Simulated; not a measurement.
Computed results, one entry a study.

```json
{"subject": "Simulated STM of Fe monolayer on Rh(100), started ferromagnetic", "lattice_ang": [[3.8, 0.0, 0.0], [0.0, 3.8, 0.0], [0.0, 0.0, 24.5197]], "atoms": [["Rh", 0.0, 0.0, 0.3467], ["Rh", 0.5, 0.5, 0.3467], ["Rh", 0.0, 0.5, 0.4241], ["Rh", 0.5, 0.0, 0.4241], ["Rh", 0.0, 1.0, 0.5022], ["Rh", 0.5, 0.5, 0.5022], ["Rh", 0.0, 0.5, 0.5825], ["Rh", 0.5, 0.0, 0.5825], ["Fe", 0.0, 0.0, 0.6542], ["Fe", 0.5, 0.5, 0.6542]], "method": "plane-wave DFT, PBE, built-in PAW; Tersoff-Hamann images (and 1 further level or step)", "program": "unnamed code", "settings_of_one_run": "cutoff 420 eV, 16×16×1 k-mesh, Fermi-Dirac occupations, smearing width 0.05 eV, collinear spin, surface Fe monolayer on Rh(100), started ferromagnetic, biases (-0.05, -0.4, -1.2, 0.05, 0.4, 1.2) V, heights (3, 5) Å, starting moments 0 0 0 0 0 0 0 0 3 3 μB", "cost": "4 runs, 6.2 min in all on 4 threads of Arm Neoverse V2, shared host (the runs of this entry)", "notes": "The run is spin-polarised, with a total moment of 6.45 μB a cell (absolute 7.14). The program’s warnings: stability check not made and xc potential rough in thin density. Windows of 0.1 eV or less hold few states of the mesh, so their images are sensitive to sampling. The in-plane cell was held at the value typed in, not relaxed. Spin-orbit coupling is left out, which matters for the bands of elements this heavy.", "results": {"work_function": "4.29 eV", "filled_states_sample_bias_minus_0p05_v_setpoint_the_mean_density_at_3_a": "corrugation 0.069 Å, highest over Rh", "filled_states_sample_bias_minus_0p05_v_setpoint_the_mean_density_at_5_a": "corrugation 0.011 Å, highest over Rh", "filled_states_sample_bias_minus_0p4_v_setpoint_the_mean_density_at_3_a": "corrugation 0.097 Å, highest over Rh", "filled_states_sample_bias_minus_0p4_v_setpoint_the_mean_density_at_5_a": "corrugation 0.019 Å, highest over Rh", "filled_states_sample_bias_minus_1p2_v_setpoint_the_mean_density_at_3_a": "corrugation 0.061 Å, highest over Rh", "filled_states_sample_bias_minus_1p2_v_setpoint_the_mean_density_at_5_a": "corrugation 0.015 Å, highest over Rh", "empty_states_sample_bias_plus_0p05_v_setpoint_the_mean_density_at_3_a": "corrugation 0.019 Å, highest over Rh", "empty_states_sample_bias_plus_0p05_v_setpoint_the_mean_density_at_5_a": "corrugation 0.0059 Å, too flat to name a site", "empty_states_sample_bias_plus_0p4_v_setpoint_the_mean_density_at_3_a": "corrugation 0.015 Å, highest 0.7 Å off the nearest upper atom (Fe)", "empty_states_sample_bias_plus_0p4_v_setpoint_the_mean_density_at_5_a": "corrugation 0.0018 Å, too flat to name a site", "empty_states_sample_bias_plus_1p2_v_setpoint_the_mean_density_at_3_a": "corrugation 0.091 Å, highest over Fe", "empty_states_sample_bias_plus_1p2_v_setpoint_the_mean_density_at_5_a": "corrugation 0.0086 Å, too flat to name a site"}}
```

[Logs are printed without paths, hosts, clocks, repeated set-up lines and the standing remarks that a program may print on its own settings, such as how far it seeks lower states.]

[Hosts, paths, dates, database ids (printed as entryN), source tags and the programs' standing remarks are cut or masked in the printed files.]
